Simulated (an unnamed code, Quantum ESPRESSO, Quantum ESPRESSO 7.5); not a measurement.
# Cu(111) with three reversed steps (a thin twin lamella): ballistic transmission

Wanted: the transmission near the Fermi level and the conductance of this junction: Cu(111) with three reversed steps (a thin twin lamella).

Calculated with Quantum ESPRESSO 7.5; plane-wave DFT, LDA, GBRV ultrasoft pseudopotentials (cross-check by the unnamed code with PAW datasets).

## (1) The structure

The cell holds 15 atoms: 15 Cu. Cell: a = 2.574 Å, b = 2.574 Å, c = 31.523 Å, α = 90.0°, β = 90.0°, γ = 60.0°. It derives from Cu. Regions: left lead, 6 atoms (6 Cu); channel, 3 atoms (3 Cu); right lead, 6 atoms (6 Cu). The structure is stacked along c, and the current runs across the ab planes.

Structure file:

```cif
data_structure
_symmetry_space_group_name_H-M 'P 1'
_symmetry_Int_Tables_number 1
_cell_length_a 2.5739
_cell_length_b 2.5739
_cell_length_c 31.5233
_cell_angle_alpha 90.000
_cell_angle_beta 90.000
_cell_angle_gamma 60.000
_cell_volume 180.86
loop_
_atom_site_label
_atom_site_type_symbol
_atom_site_fract_x
_atom_site_fract_y
_atom_site_fract_z
_atom_site_occupancy
Cu1 Cu 0.00000 0.00000 0.00000 1
Cu2 Cu 0.33333 0.33333 0.06667 1
Cu3 Cu 0.66667 0.66667 0.13333 1
Cu4 Cu 0.00000 0.00000 0.20000 1
Cu5 Cu 0.33333 0.33333 0.26667 1
Cu6 Cu 0.66667 0.66667 0.33333 1
Cu7 Cu 0.33333 0.33333 0.40000 1
Cu8 Cu 0.00000 0.00000 0.46667 1
Cu9 Cu 0.66667 0.66667 0.53333 1
Cu10 Cu 0.00000 0.00000 0.60000 1
Cu11 Cu 0.33333 0.33333 0.66667 1
Cu12 Cu 0.66667 0.66667 0.73333 1
Cu13 Cu 0.00000 0.00000 0.80000 1
Cu14 Cu 0.33333 0.33333 0.86667 1
Cu15 Cu 0.66667 0.66667 0.93333 1
```

## (2) Ground state

One periodic cell holds a stretch of lead, the junction and more lead; the atoms stay as built.

Input file scf.in:

```
&control
  prefix = 'scf'
  outdir = './out'
  pseudo_dir = './pseudo'
  calculation = 'scf'
  tprnfor = .true.
/
&system
  ibrav = 0
  nat = 15
  ntyp = 1
  ecutwfc = 40
  ecutrho = 200
  occupations = 'smearing'
  smearing = 'mv'
  degauss = 0.01
/
&electrons
  conv_thr = 1e-07
  mixing_beta = 0.25
  electron_maxstep = 120
  mixing_mode = 'local-TF'
/
ATOMIC_SPECIES
  Cu  63.5460  cu_lda_v1.2.uspp.F.UPF
CELL_PARAMETERS angstrom
  2.57386868351903 0.00000000000000 0.00000000000000
  1.28693434175952 2.22903566593269 0.00000000000000
  0.00000000000000 0.00000000000000 31.52332469775357
ATOMIC_POSITIONS crystal
  Cu  0.000000000000 0.000000000000 0.000000000000
  Cu  0.333333333000 0.333333333000 0.066666666667
  Cu  0.666666667000 0.666666667000 0.133333333333
  Cu  0.000000000000 0.000000000000 0.200000000000
  Cu  0.333333333000 0.333333333000 0.266666666667
  Cu  0.666666667000 0.666666667000 0.333333333333
  Cu  0.333333333000 0.333333333000 0.400000000000
  Cu  0.000000000000 0.000000000000 0.466666666667
  Cu  0.666666667000 0.666666667000 0.533333333333
  Cu  0.000000000000 0.000000000000 0.600000000000
  Cu  0.333333333000 0.333333333000 0.666666666667
  Cu  0.666666667000 0.666666667000 0.733333333333
  Cu  0.000000000000 0.000000000000 0.800000000000
  Cu  0.333333333000 0.333333333000 0.866666666667
  Cu  0.666666667000 0.666666667000 0.933333333333
K_POINTS automatic
  11 11 1 0 0 0
```

Command:

```console
> OMP_NUM_THREADS=1 mpirun -n 4 pw.x -nk 4 -in scf.in > scf.out
```

The program printed:

```text
Program PWSCF v.7.5 starts
[citation notice left out]

     Parallel version (MPI & OpenMP), running on       4 processor cores
     Number of MPI processes:                 4
     Threads/MPI process:                     1

     MPI processes distributed on     1 nodes
[...]
Current dimensions of program PWSCF are:
     Max number of different atomic species (ntypx) = 10
     Max number of k-points (npk) =  40000
     Max angular momentum in pseudopotentials (lmaxx) =  4
     Message from routine setup:
     using ibrav=0 with symmetry is DISCOURAGED, use correct ibrav instead

     K-points division:     npool     =       4
     Subspace diagonalization in iterative solution of the eigenvalue problem:
     a serial algorithm will be used

     G-vector sticks info
     --------------------
     sticks:   dense  smooth     PW     G-vecs:    dense   smooth      PW
     Sum         313     253     85                57953    41591    7973

     Using Slab Decomposition

     bravais-lattice index     =            0
     lattice parameter (alat)  =       4.8639  a.u.
     unit-cell volume          =    1220.4838 (a.u.)^3
     number of atoms/cell      =           15
     number of atomic types    =            1
     number of electrons       =       285.00
     number of Kohn-Sham states=          172
     kinetic-energy cutoff     =      40.0000  Ry
     charge density cutoff     =     200.0000  Ry
     scf convergence threshold =      1.0E-07
     mixing beta               =       0.2500
     number of iterations used =            8  local-TF  mixing
     Exchange-correlation= SLA  PZ   NOGX NOGC
                           (   1   1   0   0   0   0   0)

     celldm(1)=   4.863907  celldm(2)=   0.000000  celldm(3)=   0.000000
     celldm(4)=   0.000000  celldm(5)=   0.000000  celldm(6)=   0.000000

     crystal axes: (cart. coord. in units of alat)
               a(1) = (   1.000000   0.000000   0.000000 )
               a(2) = (   0.500000   0.866025   0.000000 )
               a(3) = (   0.000000   0.000000  12.247449 )

     reciprocal axes: (cart. coord. in units 2 pi/alat)
               b(1) = (  1.000000 -0.577350  0.000000 )
               b(2) = (  0.000000  1.154701  0.000000 )
               b(3) = (  0.000000  0.000000  0.081650 )

     PseudoPot. # 1 for Cu read from file:
     ./pseudo/cu_lda_v1.2.uspp.F.UPF
     Pseudo is Ultrasoft + core correction, Zval = 19.0
     Generated by new atomic code, or converted to UPF format
     Using radial grid of  867 points,  6 beta functions with:
                l(1) =   0
                l(2) =   0
                l(3) =   1
                l(4) =   1
                l(5) =   2
                l(6) =   2
     Q(r) pseudized with  8 coefficients,  rinner =    1.150   1.150   1.150
                                                       1.150   1.150

     atomic species   valence    mass     pseudopotential
     Cu               19.00    63.54600     Cu( 1.00)

      6 Sym. Ops. (no inversion) found

   Cartesian axes

     site n.     atom                  positions (alat units)
         1        Cu     tau(   1) = (   0.0000000   0.0000000   0.0000000  )
         2        Cu     tau(   2) = (   0.5000000   0.2886751   0.8164966  )
         3        Cu     tau(   3) = (   1.0000000   0.5773503   1.6329932  )
         4        Cu     tau(   4) = (   0.0000000   0.0000000   2.4494897  )
         5        Cu     tau(   5) = (   0.5000000   0.2886751   3.2659863  )
         6        Cu     tau(   6) = (   1.0000000   0.5773503   4.0824829  )
         7        Cu     tau(   7) = (   0.5000000   0.2886751   4.8989795  )
         8        Cu     tau(   8) = (   0.0000000   0.0000000   5.7154761  )
         9        Cu     tau(   9) = (   1.0000000   0.5773503   6.5319726  )
        10        Cu     tau(  10) = (   0.0000000   0.0000000   7.3484692  )
        11        Cu     tau(  11) = (   0.5000000   0.2886751   8.1649658  )
        12        Cu     tau(  12) = (   1.0000000   0.5773503   8.9814624  )
        13        Cu     tau(  13) = (   0.0000000   0.0000000   9.7979590  )
        14        Cu     tau(  14) = (   0.5000000   0.2886751  10.6144556  )
        15        Cu     tau(  15) = (   1.0000000   0.5773503  11.4309521  )

     number of k points=    16  Marzari-Vanderbilt smearing, width (Ry)=  0.0100
                       cart. coord. in units 2pi/alat
        k(    1) = (   0.0000000   0.0000000   0.0000000), wk =   0.0165289
        k(    2) = (   0.0000000   0.1049728   0.0000000), wk =   0.0991736
        k(    3) = (   0.0000000   0.2099456   0.0000000), wk =   0.0991736
        k(    4) = (   0.0000000   0.3149183   0.0000000), wk =   0.0991736
        k(    5) = (   0.0000000   0.4198911   0.0000000), wk =   0.0991736
        k(    6) = (   0.0000000   0.5248639   0.0000000), wk =   0.0991736
        k(    7) = (   0.0909091   0.1574592   0.0000000), wk =   0.0991736
        k(    8) = (   0.0909091   0.2624319   0.0000000), wk =   0.1983471
        k(    9) = (   0.0909091   0.3674047   0.0000000), wk =   0.1983471
        k(   10) = (   0.0909091   0.4723775   0.0000000), wk =   0.1983471
[...]
k(   16) = (   0.2727273  -0.5773503   0.0000000), wk =   0.0991736

     Dense  grid:    57953 G-vectors     FFT dimensions: (  24,  24, 270)

     Smooth grid:    41591 G-vectors     FFT dimensions: (  20,  20, 240)

     Estimated max dynamical RAM per process >     213.92 MB

     Estimated total dynamical RAM >     813.23 MB

     Check: negative core charge=   -0.000002

     Initial potential from superposition of free atoms

     starting charge     270.0000, renormalised to     285.0000
     Starting wfcs are  195 randomized atomic wfcs

     total cpu time spent up to now is        3.0 secs

     per-process dynamical memory:   123.4 Mb

     Self-consistent Calculation

     iteration #  1     ecut=    40.00 Ry     beta= 0.25
     Davidson diagonalization with overlap
     ethr =  1.00E-02,  avg # of iterations =  3.0

     total cpu time spent up to now is       14.7 secs

     total energy              =   -6052.31138326 Ry
     estimated scf accuracy    <      78.91571084 Ry

     iteration #  2     ecut=    40.00 Ry     beta= 0.25
[...]
total energy              =   -6049.11251494 Ry
     estimated scf accuracy    <      18.37650391 Ry

     iteration #  3     ecut=    40.00 Ry     beta= 0.25
[...]
total energy              =   -6053.12000797 Ry
[...]
12.3114  12.3280  12.3675  12.3931  12.3989  12.4028  12.4101  12.4168
    12.4618  12.4725  12.4803  12.5253  12.5411  12.5496  12.5662  12.5788
    12.5849  12.6054  12.6391  12.6436  12.6810  12.6860  12.7115  12.7169
    12.7292  12.7573  12.8321  12.8494  12.8775  12.8809  12.9851  12.9999
    13.0641  13.0897  13.1051  13.1475  13.1780  13.2409  13.2501  13.3649
    13.3929  13.4251  13.4744  13.5086  13.5685  13.6117  13.6408  13.7553
    14.0703  14.2888  15.0405  15.1548  16.3276  16.3567  19.5840  19.5954
    21.7376  21.7615  24.4509  24.4778  27.4531  27.4575  28.4405  28.5676
    28.6524  29.0031  29.0213  29.7521  29.7642  30.6508  30.7548  30.7893
    30.8802  32.0108  32.0795  32.1837

          k = 0.0000 0.3149 0.0000 (  5200 PWs)   bands (ev):

   -96.4506 -96.4461 -96.4368 -96.4363 -96.4362 -96.4349 -96.4339 -96.4328
   -96.4317 -96.4304 -96.4296 -96.4286 -96.4284 -96.4276 -96.4274 -54.3119
   -54.3084 -54.3044 -54.3031 -54.2985 -54.2983 -54.2977 -54.2969 -54.2940
   -54.2903 -54.2883 -54.2865 -54.2823 -54.2805 -54.2802 -54.2787 -54.2757
   -54.2744 -54.2711 -54.2690 -54.2683 -54.2615 -54.2597 -54.2560 -54.2559
   -54.2550 -54.2541 -54.2527 -54.2521 -54.2497 -54.2476 -54.2459 -54.2450
   -54.2438 -54.2428 -54.2407 -54.2391 -54.2388 -54.2380 -54.2361 -54.2355
   -54.2348 -54.2322 -54.2291 -54.2277   8.1593   8.2814   8.3009   8.6589
     8.6856   9.2509   9.2588   9.9092   9.9645  10.4780  10.6283  10.8524
    11.0085  11.0548  11.1352  11.2812  11.3220  11.3587  11.3945  11.4331
    11.5089  11.5422  11.6618  11.6917  11.7852  11.8180  11.8391  11.8781
    11.9001  11.9372  11.9905  12.0228  12.1103  12.1455  12.2211  12.2863
    12.3182  12.3462  12.3772  12.3844  12.4033  12.4216  12.4301  12.4553
    12.4656  12.5295  12.5495  12.5660  12.5799  12.6384  12.6861  12.7045
    12.7960  12.8555  12.8644  12.9285  12.9716  12.9921  13.0002  13.0037
    13.0158  13.0512  13.0626  13.0754  13.0840  13.0868  13.1103  13.1529
    13.1829  13.2205  13.2524  13.2571  13.2733  13.3061  13.3424  13.4033
    13.4288  13.5554  13.5611  13.6044  13.6453  13.6590  13.7669  14.1733
    14.6956  15.0258  16.0598  16.2637  17.7711  17.8621  20.2933  20.3286
    22.5986  22.6692  24.2172  24.5208  24.6896  25.0005  25.1244  25.4830
    25.7507  25.8443  25.9607  26.8239  26.9212  28.0688  28.2025  28.3694
    28.6391  29.5724  29.8018  30.2536

          k = 0.0000 0.4199 0.0000 (  5214 PWs)   bands (ev):

   -96.4477 -96.4443 -96.4334 -96.4331 -96.4330 -96.4318 -96.4311 -96.4304
   -96.4295 -96.4285 -96.4279 -96.4270 -96.4270 -96.4264 -96.4263 -54.3261
   -54.3221 -54.3150 -54.3136 -54.3124 -54.3119 -54.3101 -54.3087 -54.3070
   -54.3061 -54.3035 -54.3025 -54.3001 -54.2976 -54.2958 -54.2882 -54.2817
   -54.2780 -54.2748 -54.2719 -54.2665 -54.2649 -54.2627 -54.2619 -54.2607
   -54.2599 -54.2576 -54.2561 -54.2553 -54.2545 -54.2527 -54.2506 -54.2501
   -54.2475 -54.2460 -54.2454 -54.2442 -54.2434 -54.2423 -54.2403 -54.2396
   -54.2394 -54.2368 -54.2339 -54.2322   9.4888   9.5227   9.6137   9.7180
     9.8450  10.0326  10.0978  10.3225  10.3919  10.5349  10.7459  10.7561
    10.9714  11.0030  11.0429  11.0773  11.1216  11.1534  11.1800  11.2177
    11.3188  11.3612  11.5022  11.5473  11.7655  11.8121  12.0303  12.0624
    12.0951  12.1353  12.1893  12.2270  12.2447  12.2760  12.2895  12.2896
    12.3113  12.3157  12.3643  12.3683  12.4251  12.4903  12.5284  12.5354
    12.5644  12.6138  12.7116  12.7614  12.8452  12.9763  13.0271  13.0379
    13.0713  13.2408  13.2456  13.2692  13.3351  13.3508  13.3731  13.3790
    13.3988  13.4009  13.4153  13.4208  13.4265  13.4378  13.4515  13.4749
    13.4755  13.4896  13.5048  13.5057  13.5134  13.5187  13.5831  13.5949
    13.6142  13.6489  13.6680  13.6685  13.6862  13.8883  14.2752  14.7997
    15.5586  16.0490  17.1448  17.5948  18.9032  19.3957  20.3321  20.7306
    20.9519  20.9919  21.4189  21.8550  22.3231  22.4889  23.1220  23.2949
    23.6767  24.2380  24.6214  24.7236  24.8582  26.0166  26.2976  26.7474
    27.2083  27.6877  28.1471  28.8441

          k = 0.0000 0.5249 0.0000 (  5208 PWs)   bands (ev):

   -96.4457 -96.4434 -96.4311 -96.4310 -96.4309 -96.4299 -96.4294 -96.4289
   -96.4283 -96.4275 -96.4272 -96.4262 -96.4261 -96.4259 -96.4259 -54.3376
   -54.3322 -54.3265 -54.3251 -54.3235 -54.3204 -54.3201 -54.3182 -54.3172
   -54.3164 -54.3141 -54.3129 -54.3115 -54.3112 -54.3093 -54.2788 -54.2782
   -54.2714 -54.2696 -54.2680 -54.2660 -54.2655 -54.2640 -54.2635 -54.2625
   -54.2607 -54.2604 -54.2593 -54.2586 -54.2583 -54.2556 -54.2540 -54.2531
   -54.2523 -54.2502 -54.2482 -54.2470 -54.2460 -54.2449 -54.2435 -54.2428
   -54.2421 -54.2401 -54.2370 -54.2352  10.1580  10.2021  10.2448  10.3452
    10.4074  10.4404  10.4612  10.5226  10.5384  10.6007  10.6183  10.6406
    10.7930  10.8550  10.9055  10.9403  10.9571  11.0029  11.0472  11.1010
    11.2201  11.2873  11.4576  11.5053  11.7878  11.8406  12.0171  12.0591
    12.1440  12.1996  12.2129  12.2289  12.2358  12.2567  12.2892  12.3274
    12.3463  12.3668  12.5205  12.5429  12.5476  12.5820  12.6643  12.7087
    12.7852  12.8137  13.0799  13.0835  13.1051  13.1164  13.2661  13.2995
    13.3605  13.3680  13.5312  13.5452  13.5495  13.5804  13.5861  13.5879
    13.5895  13.5919  13.5995  13.6049  13.6196  13.6234  13.6426  13.6486
    13.6594  13.6692  13.6812  13.6877  13.6977  13.7158  13.7393  14.0775
    14.3268  14.4837  14.7859  14.9414  15.1068  15.2933  15.6034  15.6832
    16.4594  16.5481  17.2122  17.2393  17.5168  17.5845  19.0289  19.2147
    19.5355  19.5868  20.0331  20.5447  21.2894  21.3856  22.0708  22.4444
    22.9003  22.9857  23.5221  24.0113  24.5099  24.6349  25.0790  26.0286
    26.5108  26.5761  27.2339  27.7911

[...]
the Fermi energy is    15.3446 ev

!    total energy              =   -6053.16306994 Ry
     estimated scf accuracy    <       0.00000004 Ry
     smearing contrib. (-TS)   =      -0.00037574 Ry
     internal energy E=F+TS    =   -6053.16269420 Ry

     The total energy is F=E-TS. E is the sum of the following terms:
     one-electron contribution =   -4066.91624516 Ry
     hartree contribution      =    2196.34301583 Ry
     xc contribution           =    -573.29598022 Ry
     ewald contribution        =   -3609.29348465 Ry

     convergence has been achieved in  15 iterations

     Forces acting on atoms (cartesian axes, Ry/au):

     atom    1 type  1   force =     0.00000000    0.00000000    0.00005531
     atom    2 type  1   force =     0.00000000    0.00000000    0.00010758
     atom    3 type  1   force =     0.00000000    0.00000000   -0.00006710
     atom    4 type  1   force =     0.00000000    0.00000000    0.00001998
     atom    5 type  1   force =     0.00000000    0.00000000   -0.00073969
     atom    6 type  1   force =     0.00000000    0.00000000   -0.00011092
     atom    7 type  1   force =     0.00000000    0.00000000    0.00075109
     atom    8 type  1   force =     0.00000000    0.00000000   -0.00073322
     atom    9 type  1   force =     0.00000000    0.00000000    0.00011880
     atom   10 type  1   force =     0.00000000    0.00000000    0.00073646
     atom   11 type  1   force =     0.00000000    0.00000000   -0.00003340
     atom   12 type  1   force =     0.00000000    0.00000000    0.00005115
     atom   13 type  1   force =     0.00000000    0.00000000   -0.00011298
     atom   14 type  1   force =     0.00000000    0.00000000   -0.00004849
     atom   15 type  1   force =     0.00000000    0.00000000    0.00000543

     Total force =     0.001502     Total SCF correction =     0.000128

[...]
=------------------------------------------------------------------------------=
   JOB DONE.
=------------------------------------------------------------------------------=
```

Run time: 2.5 min. Hardware: 4 MPI ranks of Arm Neoverse V2, shared host; peak memory 0.97 GiB; 10 min of CPU time.

This step gave:

| Property | Result |
| --- | --- |
| free energy | -82357.4792 eV |
| Fermi energy | 15.34 eV |

The program's own clock; routines nest. Time by routine:

```csv
routine,wall time (s),calls
PWSCF,152.2,1
electrons,147.7,1
c_bands,137.1,15
cegterg,131.2,60
h_psi,46.95,285
fftw,20.9,67868
vloc_psi,20.86,285
calbec,18.43,361
s_psi,12.76,285
add_vuspsi,12.76,285
h_psi:calbec,12.75,285
cdiaghg,11.52,281
sum_band,9.28,15
init_run,2.89,1
```

The run needed 15 iterations to bring the estimated error under 1e-07 Ry; the largest force on any atom, held or free, is 0.02 eV/Å.

(Continued in part 2 of 3.)

[Logs are printed without paths, hosts, clocks, repeated set-up lines and the standing remarks that a program may print on its own settings, such as how far it seeks lower states.]

[Hosts, paths, dates, database ids (printed as entryN), source tags and the programs' standing remarks are cut or masked in the printed files.]

[Maps of the electrostatic potential energy from the unnamed code leave out the sawtooth potential of an applied field or a dipole correction, so their vacuum need not be flat; planar profiles and work functions include it.]
